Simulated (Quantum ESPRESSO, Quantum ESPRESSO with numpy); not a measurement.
# Zn4SeS3 (ordered alloy, x = 0.25, cubic ordering, run in its primitive cell, cell built by hand): Seebeck coefficient, 900 K against p-type doping, fitted and tested on a withheld row

The structure was built from a prototype and need not be the compound's stable phase.

System: Zn4SeS3 (ordered alloy, x = 0.25, cubic ordering, run in its primitive cell, cell built by hand), 1 Se, 3 S and 4 Zn in the cell, space group P-43m. Cell as run: a = 5.420, b = 5.420, c = 5.420 Å, angles 90.0, 90.0, 90.0°, 8 atoms.

Method: DFT PBEsol, scalar-relativistic, plane waves, GBRV ultrasoft pseudopotentials (Quantum ESPRESSO 7.5). Settings shared by all rows: cutoff 45 Ry. The valence top is 3-fold degenerate, so holes have several branches whose masses depend on direction. Spin–orbit coupling, left out here, would split a branch off, which lowers the hole density of states and the p-type Seebeck coefficient. Semilocal functionals usually give gaps that are too small, and light masses that are too light along with them. Spin–orbit coupling is left out, which can shift and split bands of the heavier elements.

Mean of the diagonal.

Results; the value marked ? is withheld:

| p-type doping (cm⁻³) | Seebeck coefficient, 900 K (μV/K) |
| --- | --- |
| 1.000e17 | 935.4 |
| 1.000e18 | 737.3 |
| 3.000e18 | 642.6 |
| 1.000e19 | 539.0 |
| 3.000e19 | ? |
| 1.000e20 | 342.3 |
| 3.000e20 | 251.3 |
| 1.000e21 | 159.2 |

Q: Fit the rows given and predict the Seebeck coefficient, 900 K at p-type doping = 3.000e19 cm⁻³.

**Law.** For a non-degenerate semiconductor the Seebeck coefficient moves by (k/e) ln 10 = 198 μV/K for each decade of carriers, a straight line in log10 n. Only rows with |S| over 200 μV/K (a picked bound, near the onset of degeneracy) and past any maximum of |S| are used. In symbols, S = c0 + c1 log10 n, with Seebeck coefficient, 900 K in μV/K.

**Fit.** Least squares on 6 rows: the means are 18.8257 for log10 n and 574.65 for the value; the sums about the means are Sxx = 8.27271 and Sxy = -1629.63. So c1 = Sxy/Sxx = -196.988 and c0 = 574.65 − c1 × 18.8257 = 4283.09.

| p-type doping (cm⁻³) | log10 n | computed | fit | computed − fit |
| --- | --- | --- | --- | --- |
| 1.000e17 | 17 | 935.4 | 934.29 | 1.11 |
| 1.000e18 | 18 | 737.3 | 737.31 | -0.01 |
| 3.000e18 | 18.477 | 642.6 | 643.34 | -0.74 |
| 1.000e19 | 19 | 539.0 | 540.32 | -1.32 |
| 1.000e20 | 20 | 342.3 | 343.33 | -1.03 |
| 3.000e20 | 20.477 | 251.3 | 249.37 | 1.93 |

The slope is -197 μV/K a decade, 99 % of the non-degenerate 198.

**Prediction.** At p-type doping = 3.000e19 cm⁻³, log10 n = 19.477, so the law predicts 446.35 μV/K. The computed value is 444.7 μV/K, 1.65 below the prediction (0.4 % of it). The row lies between fitted rows, so this is an interpolation. The miss is 1.4 times the rms residual of the fit, 1.18.

Measured cost of this study's runs, whether or not they are used above (Quantum ESPRESSO's pw.x, PBEsol, Zn4SeS3, 8 atoms, cutoff 45 Ry), all on 4 MPI ranks of Arm Neoverse V1, shared host:

| run | k-mesh | dense mesh | runs | wall time |
| --- | --- | --- | --- | --- |
| SCF | 4×4×4 | – | 2 | 30 to 48 s each |
| cell relaxation | 4×4×4 | – | 1 | 4.8 min |
| states at fixed density | 10×10×10 | 10×10×10 | 1 | 2.1 min |
| bands at fixed density | – | – | 2 | 2 to 3.8 min each |

Each time is that of one step. Some steps read the files of earlier runs, which need not all be listed here.

[Hosts, paths, dates, database ids (printed as entryN), source tags and the programs' standing remarks are cut or masked in the printed files.]
